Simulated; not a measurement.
# Calculated records

```
Phonon-limited resistivity of HfMo2 in the C11b ordering
1.0
     3.22362    0.00000    0.00000
     0.00000    3.22362    0.00000
     1.61181    1.61181    5.04031
Hf Mo
1 2
Direct
  0.00000 0.00000 0.00000
  0.67904 0.67904 0.64192
  0.32096 0.32096 0.35808
# method: DFT PBE, scalar-relativistic, plane waves, PAW
# program: unnamed code
# settings of one run: cutoff 420 eV, 9×9×9 k-mesh, Methfessel-Paxton occupations, smearing width 0.2 eV, 16×16×16 scattering mesh, 3×3×3 q-mesh
# cost: 10 runs, 30 min in all on 4 threads of Arm Neoverse V2, shared host (the runs of this entry)
# notes: The structure was built from a prototype and need not be the compound’s stable phase. The program’s warnings: phonon interpolation lacks quadrupole term. The resistivity is not converged: the component that moves most changes by 15 % between the two finest meshes at 300 K. No spin–orbit coupling, which matters for Hf. The structure is a hand-built model. In the run quoted no mode is imaginary at the wavevectors of the 3×3×3 mesh; wavevectors off that mesh are interpolated. Only scattering by harmonic phonons counts; impurities, grain boundaries and thermal expansion are left out. The structure was built by hand as an ordered model, and its stability against other phases was not tested.
# run: PBE, q 3×3×3, k 9×9×9, scattering 16×16×16
# coupling constant λ: 0.274
# log mean phonon energy ħω_log: 17.7 meV
# states at the Fermi level: 0.962 states/eV/spin/cell
# resistivity at 300 K: 6.1, 6.1, 16.1 μΩ cm (xx, yy, zz)
# Drude plasma energy: 6.88, 6.88, 4.22 eV (xx, yy, zz)
# resistivity times mean free path: 6.73, 6.73, 17.3 × 10⁻¹⁶ Ω m² (xx, yy, zz)
# Hall coefficient at 300 K: 24, 24, 15 (field along x, y, z) × 10⁻¹¹ m³/C
# change between its two finest scattering meshes: λ 3 %, resistivity at 300 K 15 %
# time of that run: 18 min
```

[Logs are printed without paths, hosts, clocks, repeated set-up lines and the standing remarks that a program may print on its own settings, such as how far it seeks lower states.]

[Hosts, paths, dates, database ids (printed as entryN), source tags and the programs' standing remarks are cut or masked in the printed files.]
